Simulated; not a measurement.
# Is ZrAlGa in the AlB2 type a stable metal?

The plan: relax ZrAlGa in the AlB2 type, check its phonons, and, if the lattice is stable, compute its Eliashberg function and ρ(T).

Main program and level: unnamed code; DFT PBE, scalar-relativistic, plane waves, PAW; PAW set soft_1.

The structure was built from a prototype and need not be the compound's stable phase.

## (1) The starting structure

The structure is hexagonal, space group P-6m2 (No. 187). Conventional cell: a = 4.029 Å, b = 4.029 Å, c = 4.230 Å, α = 90.00°, β = 90.00°, γ = 120.00°. Nearest to Zr lie 6 Ga at 3.14 Å and 6 Al at 3.14 Å. Al has 3 Ga at 2.33 Å and 6 Zr at 3.14 Å nearest. Nearest to Ga lie 3 Al at 2.33 Å and 6 Zr at 3.14 Å. Farther neighbours are not listed.

## (2) Relaxing cell and atoms

Lattice constant and positions set the bands and the force constants, so the cell is relaxed first.

Contents of input.yaml:

```yaml
crystal:
  lattice:
    - [4.02856, 0.0, 0.0]
    - [-2.01428, 3.48883, 0.0]
    - [0.0, 0.0, 4.22998]
  atoms:
    - { symbol: Zr, position: [0.0, 0.0, 0.0] }
    - { symbol: Al, position: [0.33333333, 0.66666667, 0.5] }
    - { symbol: Ga, position: [0.66666667, 0.33333333, 0.5] }
kpoints:
  mp_grid: { grid: [9, 9, 8] }
hamiltonian:
  xc: pbe
  pseudopotentials: { kind: paw, paw: { folder: soft_1 } }
scf:
  occupations: { method: gaussian, width: 0.1 }
output:
  forces: true
  stress: true
  eigenvalues: true
relax:
  adjacent_minimum: "off"
  f_tol: 0.005
  max_steps: 80
  cell: { stress_tol: 0.05 }
```

On the command line:

```console
> dft run input.yaml --threads 4 --pin off --max-ram 12288MiB --backend cpu --events-out ev --progress --plain --runs-dir out
```

Numbers of over 12 decimals in the logs are rounded to 6 here.

Output:

```text
Engine: dft, aarch64-unknown-linux-gnu
Pseudopotentials: kind: paw
Pseudopotential: Zr, paw, valence charge 12, recommended cutoff 420 eV (normal), soft_1/Zr.paw
Pseudopotential: Al, paw, valence charge 3, recommended cutoff 420 eV (normal), soft_1/Al.paw
Pseudopotential: Ga, paw, valence charge 13, recommended cutoff 420 eV (normal), soft_1/Ga.paw
Functional definition: PBE
  parameter kappa = 0.804
  parameter beta = 0.066725
  exchange = pbe_x(kappa = kappa, mu = beta*pi^2/3)
  correlation = pbe_c(beta = beta)
Crystal: 3 atoms, lattice volume = 59.452 Å³
Basis set: ecut = 420 eV, 1167 PW (Γ), exchange–correlation on 54×54×60 points (8 copies of the dense FFT grid, shifted against one another)
Bands: 18, of which v1, the nominal top of the filled ones, is band 14 counted from 1 (13 counted from 0)
Symmetry: 12 space group operations
Space group: P-6m2 (ITA 187), of the structure as read, at distance tolerance 3.9e-5 Å
k-points: 60 of 648 (time reversal used)
Non-local potential: Zr, projectors of the file, l = 0: 3, l = 1: 2, l = 2: 2, l = 3: 1
Non-local potential: Al, projectors of the file, l = 0: 2, l = 1: 2, l = 2: 1
Non-local potential: Ga, projectors of the file, l = 0: 2, l = 1: 2, l = 2: 3, l = 3: 1
PAW form: soft (Blöchl's): semilocal exchange-correlation on the pseudo side does not see the compensation charge
PAW one-centre angular grid: Zr, 590 points (default); XC on 64 Gauss nodes
PAW one-centre angular grid: Al, 110 points (default); XC on 64 Gauss nodes
PAW one-centre angular grid: Ga, 590 points (default); XC on 64 Gauss nodes
Initial density: superposition of atomic densities (chi_scale 0.1, normalization cell, long waves kept (reshape's long-wave potential 0.00 eV rms))
Initial wavefunctions: pseudopotential atomic-orbital guess
Functional: x = pbe(κ = 0.804, μ = 0.219515), c = pbe(β = 0.066725)
SCF iter   1: F=—  HF=-8505.488097 eV  |F-HF|=—  |Δ(HF+E_count)|=         —  Δρ=3.81e-2  dr2=8.39e-1  ethr=3.10e-3  ⟨swp⟩=5.2  Hψ=5011  notcnv=0
preconditioner: auto → Resta (q_TF=auto, 2.407 Å⁻¹)  ε∞=5.6  [insulator: Δε(μ)=0.119 eV  Ē_g=10.029 eV  σ=0.100 eV  W_gap=0.60  n_scr=20 (ndim 8)  ℏωp=21.5 eV  f_vac=0.000  D(μ)=0.30/eV (n_scr^D=0)  ε∞_Penn≈5.6]
SCF iter   2: F=—  HF=-8505.233098 eV  |F-HF|=—  |Δ(HF+E_count)|=   2.55e-1  Δρ=1.92e-2  dr2=1.22e-1  ethr=2.99e-3  ⟨swp⟩=2.0  Hψ=2400  notcnv=0
SCF iter   3: F=—  HF=-8505.215570 eV  |F-HF|=—  |Δ(HF+E_count)|=   1.75e-2  Δρ=1.07e-2  dr2=4.82e-2  ethr=4.35e-4  ⟨swp⟩=2.0  Hψ=1915  notcnv=0
SCF iter   4: F=—  HF=-8505.220480 eV  |F-HF|=—  |Δ(HF+E_count)|=   4.91e-3  Δρ=3.07e-3  dr2=2.98e-3  ethr=1.72e-4  ⟨swp⟩=2.0  Hψ=1907  notcnv=0
SCF iter   5: F=—  HF=-8505.220738 eV  |F-HF|=—  |Δ(HF+E_count)|=   2.58e-4  Δρ=7.67e-4  dr2=3.11e-4  ethr=1.07e-5  ⟨swp⟩=2.0  Hψ=1380  notcnv=0
SCF iter   6: F=—  HF=-8505.220654 eV  |F-HF|=—  |Δ(HF+E_count)|=   8.42e-5  Δρ=1.12e-4  dr2=4.87e-6  ethr=1.11e-6  ⟨swp⟩=2.0  Hψ=1680  notcnv=0
SCF iter   7: F=—  HF=-8505.220620 eV  |F-HF|=—  |Δ(HF+E_count)|=   3.44e-5  Δρ=3.90e-5  dr2=5.30e-7  ethr=1.74e-8  ⟨swp⟩=2.0  Hψ=1910  notcnv=0
SCF iter   8: F=-8505.220620 eV  HF=-8505.220620 eV  |F-HF|=4.71e-10  |Δ(HF+E_count)|=   9.27e-8  Δρ=3.32e-6  dr2=6.21e-9  ethr=3.57e-10  ⟨swp⟩=5.1  Hψ=4856  notcnv=0
SCF 1 converged in 8 iterations: F = -8505.220620 eV  dr2 = 6.21e-9
  greatest PAW one-centre occupation: 0.996 electrons in one spin orbital (limit 2), on the Zr atom at site 0 (counted from 0), in its partial waves of l = 0
relax step   1: F+E_penalty+E_count = -8505.22061968 eV  Δ(F+E_penalty+E_count) = +0.000e0 eV  max|allowed force component| = 3.701e-17 eV/Å  Δτ_max = 0.0000 Å  P = -3.020 GPa  Ω = 59.452 Å³  (8 SCF iters, dr2 threshold 1.00e-7 eV, accepted)
Crystal: 3 atoms, lattice volume = 57.485 Å³
Basis set: ecut = 420 eV, 1141 PW (Γ), exchange–correlation on 54×54×60 points (8 copies of the dense FFT grid, shifted against one another)
Initial density: handed on by an earlier stage of this run
Initial wavefunctions: those handed on with the density
iter 1 solved again at ethr=6.45e-5 eV; its pass at ethr=3.10e-3 eV (dr2=1.81e-2 eV) is discarded
SCF iter   1: F=—  HF=-8505.508782 eV  |F-HF|=—  |Δ(HF+E_count)|=         —  Δρ=3.99e-3  dr2=1.85e-2  ethr=6.45e-5  ⟨swp⟩=1.6  Hψ=7198  notcnv=0
preconditioner: auto → Kerker (q_TF=auto, 2.420 Å⁻¹)  [metal: Δε(μ)=0.073 eV  Ē_g=11.163 eV  σ=0.100 eV  W_gap=0.38  n_scr=20 (ndim 8)  ℏωp=21.9 eV  f_vac=0.000  D(μ)=0.36/eV (n_scr^D=0)]
SCF iter   2: F=—  HF=-8505.505058 eV  |F-HF|=—  |Δ(HF+E_count)|=   3.72e-3  Δρ=2.18e-3  dr2=4.74e-3  ethr=6.45e-5  ⟨swp⟩=2.0  Hψ=1179  notcnv=0
SCF iter   3: F=—  HF=-8505.503898 eV  |F-HF|=—  |Δ(HF+E_count)|=   1.16e-3  Δρ=8.32e-4  dr2=4.97e-4  ethr=1.69e-5  ⟨swp⟩=2.0  Hψ=1670  notcnv=0
SCF iter   4: F=—  HF=-8505.503572 eV  |F-HF|=—  |Δ(HF+E_count)|=   3.26e-4  Δρ=3.25e-4  dr2=9.55e-5  ethr=1.77e-6  ⟨swp⟩=2.1  Hψ=1758  notcnv=0
SCF iter   5: F=—  HF=-8505.503514 eV  |F-HF|=—  |Δ(HF+E_count)|=   5.78e-5  Δρ=1.15e-4  dr2=9.03e-6  ethr=3.41e-7  ⟨swp⟩=2.2  Hψ=1843  notcnv=0
SCF iter   6: F=-8505.503511 eV  HF=-8505.503511 eV  |F-HF|=1.18e-7  |Δ(HF+E_count)|=   2.76e-6  Δρ=2.66e-5  dr2=2.92e-7  ethr=1.07e-9  ⟨swp⟩=5.6  Hψ=6672  notcnv=0
SCF 2 converged in 6 iterations: F = -8505.503511 eV  dr2 = 2.92e-7
relax step   2: F+E_penalty+E_count = -8505.50351090 eV  Δ(F+E_penalty+E_count) = -2.829e-1 eV  max|allowed force component| = 1.045e-16 eV/Å  Δτ_max = 0.0000 Å  P = -1.835 GPa  Ω = 57.485 Å³  energy of the carried Pulay correction = +3.340e-4 eV  (6 SCF iters, dr2 threshold 3.00e-7 eV, accepted)
Crystal: 3 atoms, lattice volume = 55.619 Å³
Basis set: ecut = 420 eV, 1117 PW (Γ), exchange–correlation on 54×54×60 points (8 copies of the dense FFT grid, shifted against one another)
iter 1 solved again at ethr=9.11e-5 eV; its pass at ethr=3.10e-3 eV (dr2=2.55e-2 eV) is discarded
SCF iter   1: F=—  HF=-8505.698206 eV  |F-HF|=—  |Δ(HF+E_count)|=         —  Δρ=4.59e-3  dr2=2.59e-2  ethr=9.11e-5  ⟨swp⟩=1.5  Hψ=8116  notcnv=0
preconditioner: auto → Kerker (q_TF=auto, 2.433 Å⁻¹)  [metal: Δε(μ)=0.034 eV  Ē_g=11.292 eV  σ=0.100 eV  W_gap=0.19  n_scr=20 (ndim 8)  ℏωp=22.3 eV  f_vac=0.000  D(μ)=0.66/eV (n_scr^D=0)]
SCF iter   2: F=—  HF=-8505.692825 eV  |F-HF|=—  |Δ(HF+E_count)|=   5.38e-3  Δρ=2.53e-3  dr2=7.42e-3  ethr=9.11e-5  ⟨swp⟩=2.0  Hψ=1209  notcnv=0
SCF iter   3: F=—  HF=-8505.690838 eV  |F-HF|=—  |Δ(HF+E_count)|=   1.99e-3  Δρ=5.78e-4  dr2=2.99e-4  ethr=2.65e-5  ⟨swp⟩=2.1  Hψ=1638  notcnv=0
SCF iter   4: F=—  HF=-8505.690738 eV  |F-HF|=—  |Δ(HF+E_count)|=   9.99e-5  Δρ=4.35e-4  dr2=8.56e-5  ethr=1.07e-6  ⟨swp⟩=3.4  Hψ=2210  notcnv=0
SCF iter   5: F=—  HF=-8505.690681 eV  |F-HF|=—  |Δ(HF+E_count)|=   5.72e-5  Δρ=9.95e-5  dr2=8.04e-6  ethr=3.06e-7  ⟨swp⟩=3.3  Hψ=2207  notcnv=0
SCF iter   6: F=—  HF=-8505.690678 eV  |F-HF|=—  |Δ(HF+E_count)|=   2.82e-6  Δρ=3.37e-5  dr2=1.23e-6  ethr=2.87e-8  ⟨swp⟩=2.2  Hψ=1867  notcnv=0
SCF iter   7: F=-8505.690678 eV  HF=-8505.690678 eV  |F-HF|=1.50e-8  |Δ(HF+E_count)|=   3.41e-7  Δρ=6.34e-6  dr2=3.51e-8  ethr=1.07e-9  ⟨swp⟩=8.0  Hψ=6177  notcnv=0
SCF 3 converged in 7 iterations: F = -8505.690678 eV  dr2 = 3.51e-8
relax step   3: F+E_penalty+E_count = -8505.69067758 eV  Δ(F+E_penalty+E_count) = -1.872e-1 eV  max|allowed force component| = 1.850e-17 eV/Å  Δτ_max = 0.0000 Å  P = -0.272 GPa  Ω = 55.619 Å³  energy of the carried Pulay correction = +6.618e-4 eV  (7 SCF iters, dr2 threshold 3.00e-7 eV, accepted)
[...]
relax step   4: F+E_penalty+E_count = -8505.77581213 eV  Δ(F+E_penalty+E_count) = -8.513e-2 eV  max|allowed force component| = 1.850e-17 eV/Å  Δτ_max = 0.0000 Å  P = +1.028 GPa  Ω = 54.124 Å³  energy of the carried Pulay correction = +9.402e-4 eV  (6 SCF iters, dr2 threshold 3.00e-7 eV, accepted)
[...]
relax step   5: F+E_penalty+E_count = -8505.78626340 eV  Δ(F+E_penalty+E_count) = -1.045e-2 eV  max|allowed force component| = 5.397e-18 eV/Å  Δτ_max = 0.0000 Å  P = +0.266 GPa  Ω = 54.237 Å³  energy of the carried Pulay correction = +9.364e-4 eV  (6 SCF iters, dr2 threshold 3.00e-7 eV, accepted)
[...]
relax step   6: F+E_penalty+E_count = -8505.78681775 eV  Δ(F+E_penalty+E_count) = -5.543e-4 eV  max|allowed force component| = 1.349e-17 eV/Å  Δτ_max = 0.0000 Å  P = +0.034 GPa  Ω = 54.279 Å³  energy of the carried Pulay correction = +9.343e-4 eV  (5 SCF iters, dr2 threshold 3.00e-7 eV, accepted)
[...]
relax step   7: F+E_penalty+E_count = -8505.78682450 eV  Δ(F+E_penalty+E_count) = -6.751e-6 eV  max|allowed force component| = 6.129e-17 eV/Å  Δτ_max = 0.0000 Å  P = -0.020 GPa  Ω = 54.317 Å³  energy of the carried Pulay correction = +9.275e-4 eV  (4 SCF iters, dr2 threshold 1.94e-8 eV, accepted)
Basis set: ecut = 420 eV, 1049 PW (Γ), exchange–correlation on 60×60×48 points (8 copies of the dense FFT grid, shifted against one another)
Initial wavefunctions: pseudopotential atomic-orbital guess (no wavefunctions were taken with the density)
iter 1 solved again at ethr=1.11e-7 eV; its pass at ethr=3.10e-3 eV (dr2=3.11e-5 eV) is discarded
SCF iter   1: F=—  HF=-8505.786324 eV  |F-HF|=—  |Δ(HF+E_count)|=         —  Δρ=4.00e-4  dr2=3.73e-6  ethr=1.11e-7  ⟨swp⟩=2.9  Hψ=8167  notcnv=0
preconditioner: auto → none  [metal: Δε(μ)=0.025 eV  Ē_g=11.468 eV  σ=0.100 eV  W_gap=0.14  n_scr=8 (ndim 8)  ℏωp=22.5 eV  f_vac=0.000  D(μ)=0.76/eV (n_scr^D=0)]
SCF iter   2: F=—  HF=-8505.786485 eV  |F-HF|=—  |Δ(HF+E_count)|=   1.61e-4  Δρ=2.05e-4  dr2=1.40e-6  ethr=1.33e-8  ⟨swp⟩=2.0  Hψ=1380  notcnv=0
SCF iter   3: F=—  HF=-8505.786534 eV  |F-HF|=—  |Δ(HF+E_count)|=   4.90e-5  Δρ=3.20e-5  dr2=3.87e-7  ethr=4.99e-9  ⟨swp⟩=2.0  Hψ=1664  notcnv=0
SCF iter   4: F=—  HF=-8505.786535 eV  |F-HF|=—  |Δ(HF+E_count)|=   2.13e-7  Δρ=6.15e-6  dr2=1.38e-8  ethr=1.38e-9  ⟨swp⟩=2.0  Hψ=1679  notcnv=0
SCF iter   5: F=—  HF=-8505.786535 eV  |F-HF|=—  |Δ(HF+E_count)|=   2.26e-8  Δρ=2.41e-6  dr2=8.07e-10  ethr=4.95e-11  ⟨swp⟩=2.2  Hψ=1536  notcnv=0
SCF iter   6: F=—  HF=-8505.786535 eV  |F-HF|=—  |Δ(HF+E_count)|=   4.85e-9  Δρ=7.06e-7  dr2=6.19e-11  ethr=2.88e-12  ⟨swp⟩=2.3  Hψ=1503  notcnv=0
SCF iter   7: F=-8505.786535 eV  HF=-8505.786535 eV  |F-HF|=5.46e-12  |Δ(HF+E_count)|=  3.78e-10  Δρ=7.35e-8  dr2=7.70e-13  ethr=1.00e-12  ⟨swp⟩=5.0  Hψ=4243  notcnv=0
SCF 8 converged in 7 iterations: F = -8505.786535 eV  dr2 = 7.70e-13
relax step   8: F+E_penalty+E_count = -8505.78653459 eV  Δ(F+E_penalty+E_count) = +2.899e-4 eV  max|allowed force component| = 5.204e-17 eV/Å  Δτ_max = 0.0000 Å  P = -0.022 GPa  Ω = 54.317 Å³  stress off target by 3.67e-2 GPa  SCF on the basis re-selected at this cell (its energy is not comparable with the rows above)  (7 SCF iters)
basis re-selected at this cell: Δ(F+E_penalty+E_count) = +2.899e-4 eV, ΔP = -0.002 GPa vs the last step (what re-selecting the basis moved, of the pressure what is left beyond the Pulay correction that the steps carried, after the strain that the cell walked since its last selection, with what the two solves' SCF thresholds leave and, on support functions, any second-order correction that the steps lacked; it is no measure of the basis error at this ecutwfc). The dense FFT grid was sized anew with the basis: this SCF ran on 30×30×24 points, the steps before it on 27×27×30, so part of this shift can come from that change (see relax.cell in the input reference). [rest of the remark cut]
SCF converged after 7 iterations
Free energy (F): -8505.786535 eV
Harris-Foulkes:  -8505.786535 eV  (|F-HF|=5.46e-12)
Internal energy: -8505.782744 eV  (E = F + TS)
E sigma→0 (E₀):  -8505.784639 eV
Entropy (-TS):   -0.003791 eV (-1.264 meV/atom)
Fermi energy:    11.977984 eV
--- Per-component energies (eV) ---
  E_band       = -113.571582
  E_kinetic    = 452.137441
  E_local      = -2112.101751  (includes V_loc(G=0)·N_el)
  E_nonlocal   = -8.412429
  E_hartree    = 1164.240456
  E_xc         = -257.289044
  E_vxc        = -270.102329  (∫ρ·V_xc dr)
  E_paw        = -5424.065453  (= ΣΔE_a)
  E_vpaw       = -503.573197  (= ΣTr[D̂ρ^β])
  E_aug_tail   = -0.000236  (compensation charges beyond the density's cutoff)
  E_ewald      = -2320.291727
  E_smearing   = -0.003791  (= −TS)
  E_closure    = 0.000000  (closes the sum)
  Σ components = -8505.786535   (vs F -8505.786535, Δ=0.00e0)
--- Forces (eV/Å), atoms counted from 1 ---
  atom   1  Zr     0.00000000     0.00000000    -0.00000000
  atom   2  Al     0.00000000     0.00000000     0.00000000
  atom   3  Ga     0.00000000    -0.00000000     0.00000000
  max |Σ_I F_I| component: 6.59e-17 eV/Å
--- Stress (GPa, compression-positive) ---
       -0.014806      -0.000000      -0.000000
       -0.000000      -0.014806      -0.000000
       -0.000000      -0.000000      -0.036672
  P = ⅓ Tr σ = -0.0221 GPa (-0.221 kbar)
--- Band table (eV; the first three rows and the last of 60) ---
  k-point 0: bands = [... 10 lower, 9.5673, 9.5673, 10.5587, 12.7619, 13.4010, 13.7681, 13.7681, 14.4284]
  k-point 1: bands = [... 10 lower, 9.7338, 9.7338, 10.2046, 12.7023, 12.7023, 12.8105, 13.2325, 15.6273]
  k-point 2: bands = [... 10 lower, 8.9128, 10.2197, 10.2197, 11.6996, 11.6996, 13.3612, 13.6872, 14.9755]
  k-point 59: bands = [... 10 lower, 6.1337, 9.1811, 9.5135, 9.6551, 13.1221, 14.2986, 14.8446, 15.2180]
--- Relaxed structure (7 steps of the walk, 7 accepted, 1 SCFs on fresh bases) ---
  F+E_penalty+E_count = -8505.78653459 eV   max|allowed force component| = 5.204e-17 eV/Å   (the final SCF, on the basis selected at the relaxed cell)
  cell:  # Å, volume = 54.3167 Å³
    - [4.211663, 0, 0]
    - [-2.105832, 3.647407, -7.659121788739644e-18]
    - [0, -9.286181147385631e-18, 3.535864]
  atoms:
    - { symbol: Zr, position: [0, 0, 0] }
    - { symbol: Al, position: [0.333333, 0.666667, 0.5] }
    - { symbol: Ga, position: [0.666667, 0.333333, 0.5] }
```

It took 19 s on 4 threads of Arm Neoverse V1, shared host; peak memory 0.44 GiB.

The steps of the relaxation:

| step | energy less that of the first step (eV) | largest force component (eV/Å) | pressure (GPa) | volume (Å³) |
| --- | --- | --- | --- | --- |
| 1 | 0.0000 | 0.0000 | -3.02 | 59.45 |
| 2 | -0.2829 | 0.0000 | -1.84 | 57.49 |
| 3 | -0.4701 | 0.0000 | -0.27 | 55.62 |
| 4 | -0.5552 | 0.0000 | 1.03 | 54.12 |
| 5 | -0.5656 | 0.0000 | 0.27 | 54.24 |
| 6 | -0.5662 | 0.0000 | 0.03 | 54.28 |
| 7 | -0.5662 | 0.0000 | -0.02 | 54.32 |
| 8* | -0.5659 | 0.0000 | -0.02 | 54.32 |

Relaxation steps marked * repeat the geometry before them on a plane-wave basis chosen anew for their cell, so energy and pressure can jump there.

Forces are held to the 12 operations that the run works with; a distortion that breaks them can't arise in this run.

| cell as run | before | after | change |
| --- | --- | --- | --- |
| a (Å) | 4.029 | 4.212 | +4.5 % |
| b (Å) | 4.029 | 4.212 | +4.5 % |
| c (Å) | 4.230 | 3.536 | -16.4 % |
| volume (Å³/atom) | 19.82 | 18.11 | -8.6 % |

The relaxed structure:

```
Zr Al Ga
1.0
     4.21166    0.00000    0.00000
    -2.10583    3.64741    0.00000
     0.00000    0.00000    3.53586
Zr Al Ga
1 1 1
Direct
  0.00000 0.00000 0.00000
  0.33333 0.66667 0.50000
  0.66667 0.33333 0.50000
```

Numbers from this step:

```yaml
pressure: -0.02209 GPa
volume_per_atom: 18.11 Å³/atom
metallic_on_mesh: yes
gap_on_the_k_mesh: 0 eV
```

The largest force is now zero by symmetry and the largest stress component 0.037 GPa.

## (3) Relaxing cell and atoms

The cell moved far, so the relaxation is started again from the new cell to confirm it.

input.yaml, the sections that differ from step 2:

```yaml
crystal:
  lattice:
    - [4.2116631922, 0.0, 0.0]
    - [-2.1058315961, 3.6474073166, 0.0]
    - [0.0, 0.0, 3.535863749]
  atoms:
    - { symbol: Zr, position: [0.0, 0.0, 0.0] }
    - { symbol: Al, position: [0.3333333333, 0.6666666667, 0.5] }
    - { symbol: Ga, position: [0.6666666667, 0.3333333333, 0.5] }
# kpoints, hamiltonian, scf, output, relax: as in step 2
```

Output:

```text
[the first part of the log is left out]
  E_vxc        = -270.102323  (∫ρ·V_xc dr)
  E_paw        = -5424.065481  (= ΣΔE_a)
  E_vpaw       = -503.573420  (= ΣTr[D̂ρ^β])
  E_aug_tail   = -0.000236  (compensation charges beyond the density's cutoff)
  E_ewald      = -2320.291727
  E_smearing   = -0.003791  (= −TS)
  E_closure    = -0.000000  (closes the sum)
  Σ components = -8505.786535   (vs F -8505.786535, Δ=0.00e0)
[...]
--- Stress (GPa, compression-positive) ---
       -0.014804      -0.000000      -0.000000
        0.000000      -0.014804       0.000000
       -0.000000       0.000000      -0.036668
  P = ⅓ Tr σ = -0.0221 GPa (-0.221 kbar)
--- Band table (eV; the first three rows and the last of 60) ---
[...]
--- Relaxed structure (1 steps of the walk, 1 accepted, 1 SCFs on fresh bases) ---
[...]
cell:  # Å, volume = 54.3167 Å³
    - [4.211663, 0.0, 0.0]
    - [-2.105832, 3.647407, 0.0]
    - [0.0, 0.0, 3.535863749]
  atoms:
    - { symbol: Zr, position: [0.0, 0.0, 0.0] }
    - { symbol: Al, position: [0.333333, 0.666667, 0.500000] }
    - { symbol: Ga, position: [0.666667, 0.333333, 0.500000] }
```

Run time: 4.8 s. Hardware: 4 threads; peak memory 0.42 GiB.

Little changed from the start: no atom moved by 0.005 Å and no cell edge by 0.1 %.

The largest force is now zero by symmetry and the largest stress component 0.037 GPa.

## (4) Relaxing tightly for phonons

No force is left; the cell is relaxed once more with another smearing and tight thresholds.

Edit input.yaml of step 3 so:

```diff
@@ -15,3 +15,3 @@
 scf:
-  occupations: { method: gaussian, width: 0.1 }
+  occupations: { method: methfessel_paxton, width: 0.2 }
 output:
@@ -22,4 +22,4 @@
   adjacent_minimum: "off"
-  f_tol: 0.005
-  max_steps: 80
-  cell: { stress_tol: 0.05 }
+  f_tol: 0.001
+  max_steps: 60
+  cell: { stress_tol: 0.01 }
```

Output:

```text
[the first part of the log is left out]
  E_vxc        = -270.113508  (∫ρ·V_xc dr)
  E_paw        = -5424.069556  (= ΣΔE_a)
  E_vpaw       = -503.579196  (= ΣTr[D̂ρ^β])
  E_aug_tail   = -0.000235  (compensation charges beyond the density's cutoff)
  E_ewald      = -2320.667166
  E_smearing   = 0.002154  (= −TS)
  E_closure    = -0.000000  (closes the sum)
  Σ components = -8505.783796   (vs F -8505.783796, Δ=0.00e0)
[...]
--- Stress (GPa, compression-positive) ---
        0.000560      -0.000000      -0.000000
       -0.000000       0.000560      -0.000000
       -0.000000       0.000000      -0.001636
  P = ⅓ Tr σ = -0.0002 GPa (-0.002 kbar)
--- Band table (eV; the first three rows and the last of 60) ---
[...]
--- Relaxed structure (4 steps of the walk, 4 accepted, 1 SCFs on fresh bases) ---
[...]
cell:  # Å, volume = 54.2894 Å³
    - [4.212779, 0.0, 0]
    - [-2.106390, 3.648374, 0]
    - [0, 0, 3.532212]
  atoms:
    - { symbol: Zr, position: [0, 0, 0] }
    - { symbol: Al, position: [0.333333, 0.666667, 0.500000] }
    - { symbol: Ga, position: [0.666667, 0.333333, 0.500000] }
```

Wall time 9.5 s (4 threads); peak memory 0.43 GiB; 35 s of CPU time.

Step by step:

| step | energy less that of the first step (eV) | largest force component (eV/Å) | pressure (GPa) | volume (Å³) |
| --- | --- | --- | --- | --- |
| 1 | 0.0000 | 0.0000 | -0.03 | 54.32 |
| 2 | 0.0000 | 0.0000 | 0.06 | 54.26 |
| 3 | 0.0000 | 0.0000 | 0.01 | 54.29 |
| 4 | 0.0000 | 0.0000 | 0.00 | 54.29 |
| 5 | 0.0000 | 0.0000 | 0.00 | 54.29 |

The log counts 1 steps on a newly chosen plane-wave basis, not all of them marked here; energy and pressure can jump at such steps.

| conventional cell, symmetrised | before | after | change |
| --- | --- | --- | --- |
| a (Å) | 4.212 | 4.213 | +0.0 % |
| b (Å) | 4.212 | 4.213 | +0.0 % |
| c (Å) | 3.536 | 3.532 | -0.1 % |
| volume (Å³/atom) | 18.11 | 18.10 | -0.1 % |

Final coordinates:

```cif
data_structure
_symmetry_space_group_name_H-M 'P 1'
_symmetry_Int_Tables_number 1
_cell_length_a 4.2128
_cell_length_b 4.2128
_cell_length_c 3.5322
_cell_angle_alpha 90.000
_cell_angle_beta 90.000
_cell_angle_gamma 120.000
_cell_volume 54.29
loop_
_atom_site_label
_atom_site_type_symbol
_atom_site_fract_x
_atom_site_fract_y
_atom_site_fract_z
_atom_site_occupancy
Zr1 Zr 0.00000 0.00000 0.00000 1
Al2 Al 0.33333 0.66667 0.50000 1
Ga3 Ga 0.66667 0.33333 0.50000 1
```

This step gave:

```yaml
pressure: -1.72e-4 GPa
volume_per_atom: 18.10 Å³/atom
```

The largest force is now zero by symmetry and the largest stress component 0.0016 GPa, small enough for phonons.

(Part 1 of 3 ends here.)

[Logs are printed without paths, hosts, clocks, repeated set-up lines and the standing remarks that a program may print on its own settings, such as how far it seeks lower states.]

[Hosts, paths, dates, database ids (printed as entryN), source tags and the programs' standing remarks are cut or masked in the printed files.]
